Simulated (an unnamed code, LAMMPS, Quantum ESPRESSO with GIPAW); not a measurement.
# Si8Ba8O24: from melt to NMR spectrum

Which local units give which NMR lines? A small periodic model is made and every site computed. The system is a silicate glass of 40 atoms, Si8Ba8O24.

### 1. Melt and quench

A glass has no crystal structure to start from, so one is made by melting and cooling. A pair potential does this.

8 SiO2 and 8 BaO are placed at random in a cube, melted at 3500 K and cooled at 10 K/ps under a pair potential with partial charges, then annealed from 600 K and put through a short minimisation. The parameters are a working set for making starting structures, not a validated force field for this composition.

The input, glass.data:

```
glass

40 atoms
3 atom types

0 8.8621 xlo xhi
0 8.8621 ylo yhi
0 8.8621 zlo zhi

Masses

1 28.085 # Si
2 137.327 # Ba
3 15.999 # O

Atoms # charge

1 1 2.4000 5.1984 1.7875 7.2681
2 1 2.4000 6.8429 6.8127 4.4483
3 1 2.4000 2.8151 1.0901 0.8147
4 1 2.4000 2.3204 1.3983 2.8627
5 1 2.4000 8.1742 6.3322 7.3575
6 1 2.4000 1.2963 4.6643 8.5532
7 1 2.4000 2.0836 1.3075 4.9403
8 1 2.4000 2.3578 6.5189 5.8877
9 2 1.2000 7.7662 7.4730 1.4901
10 2 1.2000 1.1598 7.1300 1.9443
11 2 1.2000 8.5229 1.1957 4.8630
12 2 1.2000 2.9591 4.9149 3.1009
13 2 1.2000 8.4359 0.4842 1.6171
14 2 1.2000 8.6052 2.6262 7.2668
15 2 1.2000 4.6811 3.0525 8.4167
16 2 1.2000 0.0412 7.5747 4.0278
17 3 -1.2000 7.0443 2.0350 3.6261
18 3 -1.2000 6.0235 3.9179 1.9980
19 3 -1.2000 8.8187 3.6934 0.3385
20 3 -1.2000 4.9006 1.7591 3.8563
21 3 -1.2000 4.5118 7.2114 3.8455
22 3 -1.2000 4.9447 5.9007 6.4108
23 3 -1.2000 0.9841 5.4673 4.2042
24 3 -1.2000 7.2951 1.8241 1.2613
[... 13 lines left out ...]
38 3 -1.2000 3.4391 4.8693 7.3281
39 3 -1.2000 5.9000 7.0222 7.8019
40 3 -1.2000 2.1661 4.4126 5.2096
```

The input, in.glass:

```
units metal
atom_style charge
boundary p p p
read_data glass.data
pair_style hybrid/overlay coul/dsf 0.25 8.0 pedone 5.5
pair_coeff * * coul/dsf
pair_coeff 1 1 pedone 0 1 1 20 # Si-Si
pair_coeff 1 2 pedone 0 1 1 20 # Si-Ba
pair_coeff 1 3 pedone 0.340554 2.0067 2.1 1 # Si-O
pair_coeff 2 2 pedone 0 1 1 20 # Ba-Ba
pair_coeff 2 3 pedone 0.065011 1.547596 3.39341 5 # Ba-O
pair_coeff 3 3 pedone 0.042395 1.379316 3.618701 22 # O-O
neigh_modify every 1 delay 0 check yes one 4000
minimize 1e-6 1e-6 300 3000
reset_timestep 0
timestep 0.001
velocity all create 3500 255 mom yes rot yes
thermo_style custom step temp pe press vol density
thermo 5000
fix 1 all nvt temp 3500 3500 0.1
run 20000
unfix 1
timestep 0.002
thermo 13333
dump 1 all custom 32000 quench.dump id type xs ys zs
dump_modify 1 sort id
fix 2 all nvt temp 3500 300 0.1
run 160000
unfix 2
undump 1
thermo 2500
fix 3 all npt temp 600 300 0.1 iso 1.0 1.0 1.0
run 15000
unfix 3
fix 4 all box/relax iso 0.0
minimize 1e-10 1e-8 2000 20000
write_dump all custom final.dump id type xs ys zs modify sort id
```

Command:

```console
> lmp -in in.glass -log none -nocite
```

Numbers of over 12 decimals in the logs are rounded to 6 here.

Log:

```text
LAMMPS
  orthogonal box = (0 0 0) to (8.8621 8.8621 8.8621)
  40 atoms
   Step          Temp          E_pair         E_mol          TotEng         Press
         0   0             -175.60094      0             -175.60094      376116.91
       150   0             -528.26541      0             -528.26541      6212.4654
Minimization stats:
  Stopping criterion = linesearch alpha is zero
  Energy initial, next-to-last, final =
     -175.600940696904  -528.265409476338  -528.265409476338
   Step          Temp          PotEng         Press          Volume        Density
         0   3500          -528.26541      33289.834      696.00112      4.0732572
      5000   2856.4514     -507.67429      76683.528      696.00112      4.0732572
     10000   3086.4535     -511.87721      44487.414      696.00112      4.0732572
     15000   3449.6641     -510.1102       57203.222      696.00112      4.0732572
     20000   3472.9402     -512.34942      68422.838      696.00112      4.0732572
   Step          Temp          PotEng         Press          Volume        Density
     20000   3472.9402     -512.34942      68422.838      696.00112      4.0732572
     26666   3203.0355     -509.88855     -15749.428      696.00112      4.0732572
     39999   3130.0646     -512.49469      47546.927      696.00112      4.0732572
     53332   2369.6534     -513.82405      21696.911      696.00112      4.0732572
     66665   2449.0885     -517.80899      30511.641      696.00112      4.0732572
     79998   2455.6432     -517.55355      63111.081      696.00112      4.0732572
     93331   1926.9856     -519.70745      17520.842      696.00112      4.0732572
    106664   1933.2661     -521.48837      34687.095      696.00112      4.0732572
    119997   1502.9535     -519.97531      19575.566      696.00112      4.0732572
    133330   1409.346      -525.07351      27969.555      696.00112      4.0732572
    146663   807.23994     -527.17464     -9970.4153      696.00112      4.0732572
    159996   729.97152     -528.11274      10151.853      696.00112      4.0732572
    173329   568.845       -529.76085      5959.6005      696.00112      4.0732572
    180000   303.5348      -530.64863     -5534.2145      696.00112      4.0732572
   Step          Temp          PotEng         Press          Volume        Density
    180000   303.5348      -530.64863     -5534.2145      696.00112      4.0732572
    182500   521.27072     -528.93294     -3584.8096      721.50738      3.9292621
    185000   540.46861     -529.07347      10842.543      697.5587       4.064162
    187500   507.93853     -529.91754      3154.4163      679.67972      4.1710698
    190000   345.92464     -530.05212     -12407.776      701.06516      4.0438347
    192500   365.52653     -530.0407       13416.579      693.85431      4.0858601
    195000   314.58478     -530.37207     -1221.5152      703.52998      4.0296671
WARNING: Energy due to 1 extra global DOFs will be included in minimizer energies
   Step          Temp          PotEng         Press          Volume        Density
    195000   314.58478     -530.37207     -1221.5152      703.52998      4.0296671
    195221   314.58478     -531.58715      2468.2322      689.35373      4.1125354
Minimization stats:
  Stopping criterion = energy tolerance
  Energy initial, next-to-last, final =
     -530.372069016143  -531.587148035598  -531.587148078353
```

### 2. Relaxation by DFT

NMR parameters follow bond lengths and angles closely, so the start is relaxed by DFT first. Cell and atoms are free.

This step: DFT, PBEsol, plane-wave PAW, default files, scalar-relativistic, relaxation (unnamed code).

The input, input.yaml:

```yaml
crystal:
  lattice:
    - [8.8337962189, 0.0, 0.0]
    - [0.0, 8.8337962189, 0.0]
    - [0.0, 0.0, 8.8337962189]
  atoms:
    - { symbol: Si, position: [0.116993, 0.2807, 0.62373] }
    - { symbol: Si, position: [0.707769, 0.724443, 0.61936] }
    - { symbol: Si, position: [0.515782, 0.539144, 0.038961] }
    - { symbol: Si, position: [0.653198, 0.100304, 0.086716] }
    - { symbol: Si, position: [0.133416, 0.042582, 0.372612] }
    - { symbol: Si, position: [0.788632, 0.970211, 0.379139] }
    - { symbol: Si, position: [0.165553, 0.560633, 0.147505] }
    - { symbol: Si, position: [0.48904, 0.856265, 0.863716] }
    - { symbol: Ba, position: [0.648106, 0.224313, 0.716412] }
    - { symbol: Ba, position: [0.873627, 0.475923, 0.898441] }
    - { symbol: Ba, position: [0.849243, 0.411008, 0.350378] }
    - { symbol: Ba, position: [0.436039, 0.827967, 0.278401] }
    - { symbol: Ba, position: [0.997242, 0.944341, 0.950596] }
    - { symbol: Ba, position: [0.425397, 0.378432, 0.386564] }
    - { symbol: Ba, position: [0.273156, 0.215984, 0.96896] }
    - { symbol: Ba, position: [0.156955, 0.710579, 0.635354] }
    - { symbol: O, position: [0.720275, 0.973436, 0.206874] }
    - { symbol: O, position: [0.734296, 0.121315, 0.456576] }
    - { symbol: O, position: [0.561999, 0.422765, 0.918144] }
    - { symbol: O, position: [0.087325, 0.670135, 0.033137] }
    - { symbol: O, position: [0.967523, 0.963344, 0.375388] }
    - { symbol: O, position: [0.020115, 0.43208, 0.626991] }
    - { symbol: O, position: [0.291459, 0.317536, 0.653322] }
    - { symbol: O, position: [0.339263, 0.518035, 0.087862] }
    - { symbol: O, position: [0.789609, 0.19128, 0.026308] }
    - { symbol: O, position: [0.579234, 0.000682, 0.94273] }
    - { symbol: O, position: [0.105818, 0.208554, 0.452447] }
    - { symbol: O, position: [0.5218, 0.711786, 0.971444] }
    - { symbol: O, position: [0.24946, 0.958311, 0.477345] }
    - { symbol: O, position: [0.073993, 0.408103, 0.144206] }
    - { symbol: O, position: [0.195766, 0.621012, 0.31428] }
    - { symbol: O, position: [0.189514, 0.04505, 0.205097] }
    - { symbol: O, position: [0.049657, 0.172516, 0.748584] }
    - { symbol: O, position: [0.671583, 0.553646, 0.585526] }
    - { symbol: O, position: [0.52207, 0.183771, 0.168008] }
    - { symbol: O, position: [0.566832, 0.811922, 0.705643] }
    - { symbol: O, position: [0.613452, 0.541773, 0.188539] }
    - { symbol: O, position: [0.852409, 0.753189, 0.720912] }
    - { symbol: O, position: [0.72474, 0.821008, 0.461734] }
    - { symbol: O, position: [0.318882, 0.892722, 0.855732] }
  symmetry: { detect: false }
kpoints:
  mp_grid: { grid: [2, 2, 2] }
scf:
  occupations: { method: fermi_dirac, width: 0.05 }
hamiltonian:
  xc: pbesol
output:
  forces: true
  stress: true
relax:
  f_tol: 0.04
  max_steps: 160
  escape_saddle: false
  cell: { stress_tol: 0.4, fix: [] }
```

Command:

```console
> dft run input.yaml --threads 8 --pin off --max-ram 14336MiB --backend cpu --events-out ev --progress --plain --runs-dir out
```

Log:

```text
Engine: dft, aarch64-unknown-linux-gnu
Pseudopotentials: kind: paw
Pseudopotential: Si, paw, valence charge 4, recommended cutoff 420 eV (normal), Si.paw
Pseudopotential: Ba, paw, valence charge 10, recommended cutoff 420 eV (normal), Ba.paw
Pseudopotential: O, paw, valence charge 6, recommended cutoff 420 eV (normal), O.paw
Functional definition: PBEsol
  exchange = pbesol_x
  correlation = pbesol_c
Crystal: 40 atoms, lattice volume = 689.354 Å³
Basis set: ecut = 420 eV, 13397 PW (Γ), exchange–correlation on 120×120×120 points (8 copies of the dense FFT grid, shifted against one another)
Bands: 168, of which v1, the nominal top of the filled ones, is band 128 counted from 1 (127 counted from 0)
Symmetry: 1 space group operations
k-points: 8
Non-local potential: Si, projectors of the file, l = 0: 2, l = 1: 2, l = 2: 2
Non-local potential: Ba, projectors of the file, l = 0: 3, l = 1: 2, l = 2: 2, l = 3: 2
Non-local potential: O, projectors of the file, l = 0: 2, l = 1: 2, l = 2: 1
PAW form: soft (Blöchl's): semilocal exchange-correlation on the pseudo side does not see the compensation charge
PAW frozen core: Si, regenerated for the run's functional, and the local potential with it (the file was generated under x = pbe(κ = 0.804, μ = 0.219515), c = pbe(β = 0.066725))
PAW frozen core: Ba, regenerated for the run's functional, and the local potential with it (the file was generated under x = pbe(κ = 0.804, μ = 0.219515), c = pbe(β = 0.066725))
PAW frozen core: O, regenerated for the run's functional, and the local potential with it (the file was generated under x = pbe(κ = 0.804, μ = 0.219515), c = pbe(β = 0.066725))
PAW one-centre angular grid: Si, 110 points (default); XC on 64 Gauss nodes
PAW one-centre angular grid: Ba, 194 points (default); XC on 64 Gauss nodes
PAW one-centre angular grid: O, 110 points (default); XC on 64 Gauss nodes
Initial density: superposition of atomic densities (neutral atoms: chi_scale 0, normalization atom), corrected by the library's trained network
Initial wavefunctions: pseudopotential atomic-orbital guess
Functional: x = pbesol(κ = 0.804, μ = 0.123457), c = pbesol(β = 0.046)
SCF iter   1: F=—  HF=-65385.502297 eV  |F-HF|=—  |Δ(HF+E_count)|=         —  Δρ=1.08e-2  dr2=6.82e-1  ethr=1.77e-3  ⟨swp⟩=7.0  Hψ=6831  notcnv=0  defer=151
preconditioner: auto → Resta (q_TF=auto, 2.313 Å⁻¹)  ε∞=3.7  [insulator: Δε(μ)=3.272 eV  Ē_g=13.312 eV  σ=0.050 eV  W_gap=1.00  n_scr=146 (ndim 8)  ℏωp=21.9 eV  f_vac=0.083  D(μ)=0.00/eV (n_scr^D=0)  ε∞_Penn≈3.7]
SCF iter   2: F=—  HF=-65385.333649 eV  |F-HF|=—  |Δ(HF+E_count)|=   1.69e-1  Δρ=2.60e-3  dr2=2.97e-2  ethr=2.66e-4  ⟨swp⟩=2.0  Hψ=2491  notcnv=0  defer=277
SCF iter   3: F=—  HF=-65385.330111 eV  |F-HF|=—  |Δ(HF+E_count)|=   3.54e-3  Δρ=8.17e-4  dr2=6.30e-3  ethr=1.16e-5  ⟨swp⟩=2.0  Hψ=1963  notcnv=0  defer=277
SCF iter   4: F=—  HF=-65385.331256 eV  |F-HF|=—  |Δ(HF+E_count)|=   1.14e-3  Δρ=4.60e-4  dr2=1.58e-3  ethr=2.46e-6  ⟨swp⟩=2.0  Hψ=1623  notcnv=0  defer=277
SCF iter   5: F=—  HF=-65385.331376 eV  |F-HF|=—  |Δ(HF+E_count)|=   1.20e-4  Δρ=1.06e-4  dr2=1.05e-4  ethr=6.17e-7  ⟨swp⟩=2.0  Hψ=2027  notcnv=0  defer=277
SCF iter   6: F=—  HF=-65385.331446 eV  |F-HF|=—  |Δ(HF+E_count)|=   6.98e-5  Δρ=9.22e-5  dr2=5.04e-5  ethr=4.09e-8  ⟨swp⟩=2.0  Hψ=1963  notcnv=0  defer=277
SCF iter   7: F=—  HF=-65385.331465 eV  |F-HF|=—  |Δ(HF+E_count)|=   1.94e-5  Δρ=2.11e-5  dr2=3.06e-6  ethr=1.97e-8  ⟨swp⟩=2.0  Hψ=2240  notcnv=0  defer=277
SCF iter   8: F=—  HF=-65385.331467 eV  |F-HF|=—  |Δ(HF+E_count)|=   2.28e-6  Δρ=8.37e-6  dr2=5.91e-7  ethr=1.20e-9  ⟨swp⟩=2.0  Hψ=2011  notcnv=0  defer=277
SCF iter   9: F=—  HF=-65385.331468 eV  |F-HF|=—  |Δ(HF+E_count)|=   6.29e-7  Δρ=5.78e-6  dr2=1.89e-7  ethr=2.31e-10  ⟨swp⟩=2.0  Hψ=2027  notcnv=0  defer=277
[...]
E_band       = -700.097054
  E_kinetic    = 5967.210999
  E_local      = -13484.594721  (includes V_loc(G=0)·N_el)
  E_nonlocal   = 1821.434737
  E_hartree    = 4961.805211
  E_xc         = -3551.315968
  E_vxc        = -3742.726086  (∫ρ·V_xc dr)
  E_paw        = -48782.518458  (= ΣΔE_a)
  E_vpaw       = -1185.093743  (= ΣTr[D̂ρ^β])
  E_aug_tail   = 0.059890  (compensation charges beyond the density's cutoff)
  E_ewald      = -12324.661420
  E_core_change = 2.310860  (= ΣΔE_core)
  E_smearing   = -0.000000  (= −TS)
  E_closure    = -0.000000  (closes the sum)
  Σ components = -65390.268870   (vs F -65390.268870, Δ=0.00e0)
--- Forces (eV/Å), atoms counted from 1 ---
  atom   1  Si     0.00984996     0.00668507     0.01593018
  atom   2  Si    -0.01648254     0.00505407    -0.01135407
  atom   3  Si    -0.01607270    -0.01245833    -0.01168518
  atom   4  Si     0.01020221     0.00695665     0.00514634
  atom   5  Si    -0.02272641     0.03002339     0.00420785
  atom   6  Si     0.01049056     0.01178711    -0.00336092
  atom   7  Si     0.02787345    -0.01890993    -0.01464469
  atom   8  Si    -0.00065390     0.02333492     0.00049016
  atom   9  Ba    -0.00951712    -0.00983748     0.01121045
  atom  10  Ba     0.00893207    -0.02444756    -0.00639685
  atom  11  Ba    -0.02463008    -0.01298733     0.00455430
  atom  12  Ba     0.01885413     0.00395154    -0.00271417
  atom  13  Ba     0.00809100     0.01237001     0.01175852
  atom  14  Ba     0.00101759    -0.01513327     0.02108642
[...]
atom  36  O     -0.01391784    -0.01802658     0.00927436
  atom  37  O     -0.00391502     0.00080750     0.00180577
  atom  38  O     -0.00553799     0.00322626     0.00550705
  atom  39  O     -0.00766231     0.00960980    -0.00500320
  atom  40  O      0.01006711    -0.00033030    -0.00893423
  max |Σ_I F_I| component: 3.62e-5 eV/Å
--- Stress (GPa, compression-positive) ---
       -0.030827       0.076348       0.001950
        0.076348       0.187352      -0.092077
        0.001950      -0.092077      -0.024119
  P = ⅓ Tr σ = 0.0441 GPa (0.441 kbar)
--- Relaxed structure (24 steps of the walk, 24 accepted, 2 SCFs on fresh bases) ---
  F+E_penalty+E_count = -65390.26887037 eV   max|allowed force component| = 3.002e-2 eV/Å   (the final SCF, on the basis selected at the relaxed cell)
  cell:  # Å, volume = 659.6963 Å³
    - [8.005121, 0.665190, -0.179324]
    - [0.665190, 9.619312, -0.403524]
    - [-0.179324, -0.403524, 8.636387]
  atoms:
    - { symbol: Si, position: [0.142306, 0.289467, 0.626575] }
    - { symbol: Si, position: [0.728909, 0.796017, 0.624385] }
    - { symbol: Si, position: [0.507873, 0.535152, 0.017103] }
    - { symbol: Si, position: [0.630409, 0.074900, 0.085472] }
    - { symbol: Si, position: [0.153731, 0.028840, 0.385548] }
    - { symbol: Si, position: [0.763414, 1.035886, 0.405705] }
    - { symbol: Si, position: [0.164053, 0.540754, 0.144310] }
    - { symbol: Si, position: [0.463569, 0.828772, 0.878003] }
    - { symbol: Ba, position: [0.655893, 0.195371, 0.756754] }
    - { symbol: Ba, position: [0.875746, 0.527521, 0.817558] }
    - { symbol: Ba, position: [0.872991, 0.423090, 0.329843] }
    - { symbol: Ba, position: [0.486832, 0.778715, 0.306855] }
    - { symbol: Ba, position: [1.006355, 0.867704, 1.041560] }
    - { symbol: Ba, position: [0.401028, 0.345506, 0.367034] }
    - { symbol: Ba, position: [0.217294, 0.163047, 0.965055] }
    - { symbol: Ba, position: [0.152745, 0.728005, 0.588387] }
    - { symbol: O, position: [0.671447, 0.979751, 0.239990] }
    - { symbol: O, position: [0.712908, 0.201474, 0.447560] }
    - { symbol: O, position: [0.606202, 0.443821, 0.876206] }
    - { symbol: O, position: [-0.019891, 0.615436, 0.084729] }
    - { symbol: O, position: [0.963041, 0.974710, 0.387341] }
    - { symbol: O, position: [0.101601, 0.452351, 0.577792] }
    - { symbol: O, position: [0.333348, 0.244958, 0.691713] }
    - { symbol: O, position: [0.300083, 0.538843, 0.00234066] }
    - { symbol: O, position: [0.805215, 0.100272, 0.018205] }
    - { symbol: O, position: [0.540898, -0.029404, 0.950493] }
    - { symbol: O, position: [0.122617, 0.197386, 0.451027] }
    - { symbol: O, position: [0.532495, 0.705971, 0.996431] }
    - { symbol: O, position: [0.275899, 0.927145, 0.491581] }
    - { symbol: O, position: [0.146280, 0.378002, 0.171453] }
[...]
- { symbol: O, position: [0.551010, 0.781100, 0.708508] }
    - { symbol: O, position: [0.579292, 0.510575, 0.192252] }
    - { symbol: O, position: [0.881689, 0.798187, 0.752005] }
    - { symbol: O, position: [0.691903, 0.948152, 0.539278] }
    - { symbol: O, position: [0.262869, 0.858724, 0.859740] }
[key lines of the parts left out:]
SCF converged after 5 iterations
Free energy (F): -65390.268870 eV
Fermi energy:    7.503471 eV
```

It took 7.6 min on 8 threads of Arm Neoverse N1, shared host; peak memory 4.3 GiB.

[end of part 1 of 3]

[Banner, clock, file and message-heading lines were taken out of the pw.x and gipaw.x logs.]

[Logs are printed without paths, hosts, clocks, repeated set-up lines and the standing remarks that a program may print on its own settings, such as how far it seeks lower states.]

[Hosts, paths, dates, database ids (printed as entryN), source tags and the programs' standing remarks are cut or masked in the printed files.]

[Where a shifted k mesh is named, it is that of the shielding runs; field gradients and relaxations by the unnamed code can have run on the unshifted mesh.]

[This study's Quantum ESPRESSO runs used a patched development version (8.0dev).]
